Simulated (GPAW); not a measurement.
# Calculated records

```
! title: STM contrast on 1T-SbSeBr monolayer
! method: GPAW, PAW setups; slab in vacuum (and 1 further level or step)
! program: GPAW 26.7.0
! settings of one run: mode pw, cutoff 400 eV, PBE, k mesh (9, 9), fermi-dirac smearing, smearing width 0.05 eV, nbands 160, dipole on, probe 5.8 Å, height 4 Å, vac 8 Å, STM (-2, -1, 1.5) V
! cost: 3 runs, 11 min in all on 1 thread of Arm Neoverse V1, shared host (the runs of this entry)
! notes: The levels nearest the Fermi level on the mesh lie 1.19 eV apart, so the slab is gapped there: the smearing puts the Fermi level inside the gap, and from either face the ionisation energy is the work function plus 0.64 eV. Both are Kohn-Sham levels on the mesh, and semilocal gaps are too small, so the affinity tends to come out too large and the ionisation energy too small. The images are of Tersoff-Hamann type: an s-wave tip, no tip-sample forces, heights closer than in a microscope. The relaxation of atoms and cell ran in a fully periodic cell without the dipole layer, so the atoms of this polar layer felt a small spurious field. The layer’s cell and atoms come from the relaxation; spin-orbit coupling and temperature are left out.
! work function, upper and lower face (Fermi level placed in the gap by the smearing): 5.107 and 5.594 eV
! ionisation energy from the upper face (highest filled level on the mesh): 5.75 eV
! electron affinity from the upper face (lowest empty Kohn-Sham level on the mesh): 4.56 eV
! dipole along the normal: 0.0388 e Å
! corrugation at -2 V: 0.309 Å
! corrugation at -1 V: 0.326 Å
! corrugation at 1.5 V: 0.132 Å
CELL_PARAMETERS angstrom
4.07376 0.00000 0.00000
-2.03688 3.52797 0.00000
0.00000 0.00000 19.41800
ATOMIC_POSITIONS crystal
Br 0.66667 0.33333 0.41199
Sb 0.00000 0.00000 0.50924
Se 0.33333 0.66667 0.58801
```

[Logs are printed without paths, hosts, clocks, repeated set-up lines and the standing remarks that a program may print on its own settings, such as how far it seeks lower states.]

[Hosts, paths, dates, database ids (printed as entryN), source tags and the programs' standing remarks are cut or masked in the printed files.]
